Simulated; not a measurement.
# Lattice dynamics of CsBr (model cell, started as zinc blende)

Task: relax CsBr (model cell, started as zinc blende), then find its harmonic phonons.

Program: an electronic-structure code. Level of theory: DFT PBEsol, scalar-relativistic, plane waves, PAW. Results are calculated unless marked as measured.

Report form: the programs' logs are mostly left out.

The structure was built from a prototype and need not be the compound's stable phase.

## Step 1: Starting point

The structure is cubic, space group F-43m (No. 216). Conventional cell: a = 7.880 Å, b = 7.880 Å, c = 7.880 Å, α = 90.00°, β = 90.00°, γ = 90.00°. Nearest to Cs lie 4 Br at 3.41 Å. Nearest to Br lie 4 Cs at 3.41 Å. Farther neighbours and most contacts between anions are not listed.

## Step 2: Bringing the structure to rest

The cell and atoms are relaxed, since residual forces and stress would shift the frequencies.

input.yaml

```yaml
crystal:
  lattice:
    - [0.0, 3.94007, 3.94007]
    - [3.94007, 0.0, 3.94007]
    - [3.94007, 3.94007, 0.0]
  atoms:
    - { symbol: Cs, position: [0.0, 0.0, 0.0] }
    - { symbol: Br, position: [0.25, 0.25, 0.25] }
kpoints:
  mp_grid: { grid: [6, 6, 6] }
hamiltonian:
  xc: pbesol
scf:
  occupations: { method: gaussian, width: 0.02 }
output:
  forces: true
  stress: true
  eigenvalues: true
relax:
  adjacent_minimum: "off"
  f_tol: 0.005
  max_steps: 80
  cell: { stress_tol: 0.05 }
```

Command:

```sh
$ dft run input.yaml --threads 4 --pin off --max-ram 7168MiB --backend cpu --events-out ev --progress --plain --runs-dir out
```

Wall time 3.5 s (4 threads of Arm Neoverse V2, shared host); peak memory 0.41 GiB.

Relaxation path:

```csv
step,energy less that of the first step (eV),largest force component (eV/Å),pressure (GPa),volume (Å³)
1,0.0000,0.0000,0.47,122.33
2,-0.0057,0.0000,0.27,124.83
3,-0.0089,0.0000,0.02,128.46
4*,-0.0090,0.0000,0.02,128.46
```

Relaxation steps marked * repeat the geometry before them on a plane-wave basis chosen anew for their cell, so energy and pressure can jump there.

The run keeps the 24 symmetry operations that it works with, so distortions that break them were not tested.

```csv
"conventional cell, symmetrised",before,after,change
a (Å),7.880,8.009,+1.6 %
b (Å),7.880,8.009,+1.6 %
c (Å),7.880,8.009,+1.6 %
volume (Å³/atom),61.17,64.23,+5.0 %
```

Final coordinates:

```xyz
2
Lattice="0.0000 4.0047 4.0047 4.0047 0.0000 4.0047 4.0047 4.0047 0.0000" Properties=species:S:1:pos:R:3 pbc="T T T"
Cs    0.0000    0.0000    0.0000
Br    2.0024    2.0024    2.0024
```

Numbers from this step:

- pressure: 0.02363 GPa
- gap on the k-mesh: 4.104 eV
- volume per atom: 64.23 Å³
- direct gap on mesh: 4.346 eV

In this step the volume went from 61.17 to 64.23 Å³/atom.

## Step 3: Relaxing to small forces for the phonons

Phonons need a cell at rest on their own settings, so the relaxation is repeated with tight tolerances on forces and stress on the k mesh and occupations of the first response run.

input.yaml, the sections that differ from step 2:

```yaml
crystal:
  lattice:
    - [0.0, 4.0047375352, 4.0047375352]
    - [4.0047375352, 0.0, 4.0047375352]
    - [4.0047375352, 4.0047375352, 0.0]
  atoms:
    - { symbol: Cs, position: [0.0, 0.0, 0.0] }
    - { symbol: Br, position: [0.25, 0.25, 0.25] }
scf:
  occupations: { method: fixed }
relax:
  adjacent_minimum: "off"
  f_tol: 0.001
  max_steps: 60
  cell: { stress_tol: 0.01 }
# kpoints, hamiltonian, output: as in step 2
```

Wall time 3.5 s (4 threads); peak memory 0.41 GiB; 12 s of CPU time.

Little changed from the start: no atom moved by 0.005 Å and no cell edge by 0.1 %.

This step gave:

```yaml
pressure: 4.55e-5 GPa
gap_on_the_k_mesh: 4.102 eV
volume_per_atom: 64.42 Å³
direct_gap_on_mesh: 4.341 eV
```

The forces vanish by symmetry and the pressure is 0.000 GPa, within the tolerances set. The cell now holds 64.42 Å³/atom.

## Step 4: Modes at Γ

The zone centre comes first: it holds the modes that light can see, as far as symmetry allows. The response to a homogeneous field gives the Born charges and the dielectric tensor, and its change with displacement the Raman tensors.

input.yaml, the sections that differ from step 3:

```yaml
crystal:
  lattice:
    - [0.0, 4.0086544917, 4.0086544917]
    - [4.0086544917, 0.0, 4.0086544917]
    - [4.0086544917, 4.0086544917, 0.0]
  atoms:
    - { symbol: Cs, position: [0.0, 0.0, 0.0] }
    - { symbol: Br, position: [0.25, 0.25, 0.25] }
output:
  eigenvalues: true
phonons:
  method: dfpt
  dielectric: true
  rigid_motions: translations
  raman: true
# kpoints, hamiltonian, scf: as in step 3
# relax: removed
```

Wall time 67 s (4 threads); peak memory 0.98 GiB.

Numbers from this step:

| Quantity | Value |
| --- | --- |
| sum-rule residual before enforcement | 1.25e-4 eV/Å² |
| miss of the charge sum rule | 5.72e-6 e |
| point group | -43m |
| highest optical mode at the zone centre (no LO-TO term) | 79.85 cm⁻¹ |
| lowest optical zone-centre mode | 79.85 cm⁻¹ |
| mean high-frequency dielectric constant | 2.098 |
| largest Born charge (third of the trace) | 1.123 e |
| mean static dielectric constant | 3.612 |
| top of the zone-centre spectrum with the field | 104.8 cm⁻¹ |

Without the LO-TO term. Patterns of degenerate modes are one choice out of their space. Modes at Γ, with each element's share of the kinetic energy:

```csv
mode,frequency (cm⁻¹),symmetry,Cs %,Br %
1,0.0,acoustic,62,38
2,0.0,acoustic,62,38
3,0.0,acoustic,62,38
4,79.8,T2,38,62
5,79.8,T2,38,62
6,79.8,T2,38,62
```

Displacements in mode 6 (79.8 cm⁻¹), the largest set to 1:
```
Cs1  0.00 -0.60  0.00
Br2  0.00  1.00  0.00
```

Optical modes at the zone centre, without and with the macroscopic field of the longitudinal modes; each column is sorted by frequency, so a row need not hold one and the same mode. Modes with and without the field, by row:

```csv
rank among optical modes,no field (cm⁻¹),"q along (1, 0, 0) (cm⁻¹)"
1,79.8,79.8
2,79.8,79.8
3,79.8,104.8
```

Born charge (rows field, columns displacement) (e), principal values of the symmetric part by kind of site:

```csv
atom,atoms with these values,low,middle,high,mean
Cs1,1,1.12,1.12,1.12,1.12
Br2,1,-1.12,-1.12,-1.12,-1.12
```

In full for Cs1:

```
1.12 0.00 0.00
0.00 1.12 0.00
0.00 0.00 1.12
```

High-frequency dielectric tensor:

```
2.10 0.00 0.00
0.00 2.10 0.00
0.00 0.00 2.10
```

Static dielectric tensor (ions relaxed, fixed cell):

```
3.61 0.00 0.00
0.00 3.61 0.00
0.00 0.00 3.61
```

Transverse modes. Lines of the infrared spectrum (strongest = 100):

```csv
position (cm⁻¹),label,relative intensity
80,T2,100
```

Activity x (w_L - w)^4 (n + 1)/w, 532 nm, 300 K; modes without the macroscopic field alone. Lines of the Raman spectrum (strongest = 100):

```csv
position (cm⁻¹),label,relative intensity
80,T2,100
```

Static second-order susceptibility (pm/V), twice the coefficient d of second-harmonic generation. Second order susceptibility, by row:

```csv
field along,xx,yy,zz,yz,xz,xy
x,0,0,0,5.95,0,0
y,0,0,0,0,5.95,0
z,0,0,0,0,0,5.95
```

Before it was imposed, the acoustic sum rule was missed by 1.3e-4 eV/Å² and the charge sum rule by 5.7e-6 e. Small misses are needed for a sound result but don't prove that mesh and cutoff are converged. The lowest optical mode is real, 79.8 cm⁻¹.

## Step 5: Response at finite wavevector

Stability and thermal properties need the whole zone. Linear response on a 2×2×2 q mesh gives force constants as far as a supercell of that size would, and the tensors from the zone-centre run are typed in so that the long-range dipole term is interpolated apart.

input.yaml, the sections that differ from step 4:

```yaml
phonons:
  method: dfpt
  qmesh: [2, 2, 2]
  temperatures: { t_max: 1000, t_step: 50 }
  qpath:
    path:
      - [[0.0, 0.0, 0.0], [-0.5, -0.5, 0.0], [-0.375, -0.375, 0.25]]
      - [[-0.375, 0.0, 0.375], [0.0, 0.0, 0.0], [0.0, 0.0, 0.5], [-0.5, -0.25, 0.25], [-0.5, -0.5, 0.0]]
    npoints: 10
  non_analytic_term:
    high_frequency_dielectric_tensor: [[2.0982, 0.0, 0.0], [0.0, 2.0982, 0.0], [0.0, 0.0, 2.0982]]
    born_effective_charges:
      - { species: Cs, tensor: [[1.123, 0.0, 0.0], [0.0, 1.123, 0.0], [0.0, 0.0, 1.123]] }
      - { species: Br, tensor: [[-1.123, 0.0, 0.0], [0.0, -1.123, 0.0], [0.0, 0.0, -1.123]] }
    source: "zone-centre run at this cell"
# crystal, kpoints, hamiltonian, scf, output: as in step 4
```

The job ended after 15 s (4 threads; peak memory 0.7 GiB; 55 s of CPU time).

Numbers from this step:

```
sum-rule residual before enforcement                       : 3.43e-5 eV/Å²
lowest frequency on the path                               : 0 cm⁻¹
highest frequency on the path or at a solved wavevector    : 104.8 cm⁻¹
mean frequency                                             : 55.7 cm⁻¹
Debye temperature (second moment)                          : 116 K
logarithmic mean frequency                                 : 46 cm⁻¹
lowest mode on the q mesh (acoustic modes at Γ apart)      : 11.8 cm⁻¹
zero-point energy per atom                                 : 10.35 meV
heat capacity at 300 K                                     : 24.75 J/(mol atoms K)
vibrational entropy at 300 K                               : 62.74 J/(mol atoms K)
edges of the widest gap between branches, on path and mesh : 63.7, 70.1 cm⁻¹
```

Frequencies (cm⁻¹) solved at each irreducible wavevector; negative means imaginary. Frequencies by wavevector, by row:

```csv
q in reciprocal lattice units,star,mode 1,mode 2,mode 3,mode 4,mode 5,mode 6
0 0 0,1,0,0,0,79.8,79.8,79.8
0 0 -0.5,4,11.8,11.8,61.5,79,79,80
0 -0.5 -0.5,3,22.2,22.2,63.7,78,78,78.2
```

Interpolated from a 2×2×2 q mesh, with the LO-TO term (at Γ the limit along the path; where Γ stands inside the path, tables give the limit on arrival). The phonon branches at the labelled points (cm⁻¹):

```csv
point,branch 1,branch 2,branch 3,branch 4,branch 5,branch 6
Γ,0,0,0,80,80,105
halfway,14,14,38,79,79,95
X,22,22,64,78,78,78
halfway,22,28,62,75,78,80
U,20,36,58,72,78,82
jump to K,20,36,58,72,78,82
halfway,10,26,37,80,80,91
Γ,0,0,0,80,80,105
halfway,8,8,38,80,80,95
L,12,12,62,79,79,80
halfway,18,31,57,75,79,82
W,31,32,58,70,80,82
halfway,27,27,61,73,79,81
X,22,22,64,78,78,78
```

The phonon density of states has structure finer than the step of the table below, so its rows give means over 5 cm⁻¹, whole bins alone (the curve runs from 0.5 to 104 cm⁻¹). Peaks (cm⁻¹: height): 79.5: 0.923, 81.5: 0.292.

Tetrahedra on a 14×14×14 mesh, mean over bins of 1 cm-1. Interpolated from a 2×2×2 q mesh. Table of phonon density of states by wavenumber; means over each step:

```csv
wavenumber (cm⁻¹),phonon density of states (1/cm⁻¹/cell)
5,0.0102
10,0.0478
15,0.0929
20,0.0958
25,0.0670
30,0.0552
35,0.0522
40,0.0162
45,0.0215
50,0.0348
55,0.0770
60,0.0281
65,6.2e-4
70,0.0108
75,0.0720
80,0.404
85,0.0586
90,0.0248
95,0.0174
100,0.0108
```

The partial phonon density of states has structure finer than the step of the table below, so its rows give means over 5 cm⁻¹, whole bins alone (the curve runs from -10 to 117 cm⁻¹). Peaks (cm⁻¹: height): Br 16.3: 0.0355, 79.4: 0.237; Cs 16.3: 0.0572, 56.3: 0.0586, 79.4: 0.139.

Phonopy on the run's constants, 13x13x13 mesh, Gaussian sigma 2.0 cm-1. Interpolated from a 2×2×2 q mesh. Table of partial phonon density of states by wavenumber; means over each step; values in 1/cm⁻¹/cell:

```csv
wavenumber (cm⁻¹),Br,Cs
-5,1.3e-5,2.5e-5
0,6.0e-4,9.9e-4
5,0.00479,0.00788
10,0.0189,0.0308
15,0.0340,0.0550
20,0.0345,0.0560
25,0.0255,0.0424
30,0.0206,0.0356
35,0.0174,0.0310
40,0.00776,0.0144
45,0.00724,0.0148
50,0.0102,0.0262
55,0.0126,0.0518
60,0.00481,0.0300
65,6.2e-4,0.00302
70,0.0159,0.00246
75,0.0855,0.0383
80,0.202,0.114
85,0.0600,0.0265
90,0.0176,0.00791
95,0.0115,0.00601
100,0.00686,0.00387
105,0.00179,0.00105
110,3.6e-5,2.2e-5
```

Second derivatives of the energy by pair, one row for each kind of neighbour of each atom listed. Each entry sums the pair over the periodic images of the supercell that the q mesh stands for, and in a polar crystal it holds the long-range dipole part too. Force constants by pair, by row:

```csv
atom,neighbour,distance (Å),third of the trace (eV/Å²),along the pair's line (eV/Å²)
Cs1,itself,0,1.465,–
Cs1,Br,3.472,-0.3049,-0.8093
Cs1,Cs,5.669,-0.0452,-0.2374
Cs1,Br,6.648,0.0124,0.0182
Br2,itself,0,1.336,–
Br2,Cs,3.472,-0.3049,-0.8093
Br2,Br,5.669,-0.0245,-0.1827
Br2,Cs,6.648,0.0124,0.0182
```

Harmonic thermodynamic functions per atom, from the density of states. Interpolated from a 2×2×2 q mesh. Thermodynamic functions, by row:

```csv
T (K),F_vib (meV/atom),S (J/mol-atom/K),C_V (J/mol-atom/K)
0,10.35,0,0
50,5.27,20.93,19.64
100,-9.84,36.06,23.37
200,-56.78,52.74,24.53
300,-117,62.74,24.75
400,-185.9,69.88,24.84
500,-261.3,75.42,24.87
600,-341.9,79.96,24.89
700,-426.8,83.8,24.91
800,-515.4,87.12,24.91
900,-607.2,90.06,24.92
1000,-702,92.68,24.92
```

Harmonic mean-square displacement, third of the trace. Interpolated from a 2×2×2 q mesh. Mean square displacements, by row:

```csv
T (K),Cs1 U_eq (Å²),Br2 U_eq (Å²)
0,0.00423,0.00523
100,0.03635,0.03851
300,0.1082,0.1142
600,0.2163,0.2282
```

Symmetry leaves 3 wavevectors to solve. The lowest mode among them, the acoustic zeros apart, lies at q = (0, 0, -0.5) and is real, 11.8 cm⁻¹.

## Step 6: Another isotope

An isotope changes the mass and not the force constants, so no new electronic calculation is needed; the shifts show which modes move this element.

The same force constants with the mass of Br changed from 79.904 to 80.916 u (phonopy, no LO-TO term). Both lists are sorted by frequency; levels can cross, so a row need not hold one and the same mode. Modes under 3 cm⁻¹ are left out. Isotope shifts, by row:

```csv
q,rank,natural mass (cm⁻¹),changed mass (cm⁻¹)
0 0 0,4,79.85,79.54
0 0 0,5,79.85,79.54
0 0 0,6,79.85,79.54
0 0 -0.5,1,11.8,11.78
0 0 -0.5,2,11.8,11.78
0 0 -0.5,3,61.48,61.42
0 0 -0.5,4,79.04,78.74
0 0 -0.5,5,79.04,78.74
0 0 -0.5,6,80.01,79.58
0 -0.5 -0.5,1,22.24,22.18
0 -0.5 -0.5,2,22.24,22.18
0 -0.5 -0.5,3,63.7,63.7
0 -0.5 -0.5,4,78.05,77.75
0 -0.5 -0.5,5,78.05,77.76
0 -0.5 -0.5,6,78.24,77.76
```

A mode of this element alone would shift by -0.63 %. The highest zone-centre frequency without the field goes from 79.8 to 79.5 cm⁻¹ (-0.4 %). The product of the frequency ratios over all optical modes at Γ is 0.988; the product rule, (m/m′)^(3k/2) (M′/M)^(3/2) with k = 1 such atoms and M the mass of the cell, gives 0.988.

## Step 7: Results

* space group after relaxation (within 0.01 Å): F-43m
* volume per atom: 64.4 Å³
* gap on the k-mesh: 4.10 eV
* highest optical mode at the zone centre (no LO-TO term): 79.8 cm⁻¹
* top of the zone-centre spectrum with the field: 105 cm⁻¹
* lowest optical zone-centre mode: 79.8 cm⁻¹
* mean high-frequency dielectric constant: 2.10
* mean static dielectric constant: 3.61
* largest Born charge (third of the trace): 1.12 e
* lowest mode on the q mesh (acoustic modes at Γ apart): 11.8 cm⁻¹
* highest frequency on the path or at a solved wavevector: 105 cm⁻¹
* zero-point energy per atom: 10.3 meV
* heat capacity at 300 K: 24.8 J/(mol atoms K)
* vibrational entropy at 300 K: 62.7 J/(mol atoms K)
* Debye temperature (second moment): 116 K
* imaginary modes on the 2×2×2 q mesh: none

**Reading.** The structure is a minimum as far as tested: no mode is imaginary at the 3 irreducible wavevectors of the 2×2×2 mesh, and the softest away from the acoustic zeros lies at 12 cm⁻¹. Without the field, the optical modes at Γ form one degenerate level at 80 cm⁻¹. With the macroscopic field of the longitudinal modes the top of the zone-centre spectrum lies at 105 cm⁻¹, against 80 cm⁻¹ without it. Lattice motion raises the mean dielectric constant from 2.098 to 3.612. The strongest infrared line is at 80 cm⁻¹. Averaged over orientations, the strongest Raman line at 532 nm and 300 K is at 80 cm⁻¹, among the modes without the field; their longitudinal partners can be Raman active too. On the path and the mesh, the widest gap between branches runs from 64 to 70 cm⁻¹. The program warns that the interpolation holds no quadrupole term, so branches close to Γ can be off in this crystal. Spin-orbit coupling is left out, which can matter for the heavy elements here. The starting cell was built on a prototype and not taken from a measurement, so the phase need not exist. These are harmonic frequencies at zero temperature: anharmonic shifts, linewidths and thermal expansion are left out.

[Logs are printed without paths, hosts, clocks, repeated set-up lines and the standing remarks that a program may print on its own settings, such as how far it seeks lower states.]

[Hosts, paths, dates, database ids (printed as entryN), source tags and the programs' standing remarks are cut or masked in the printed files.]
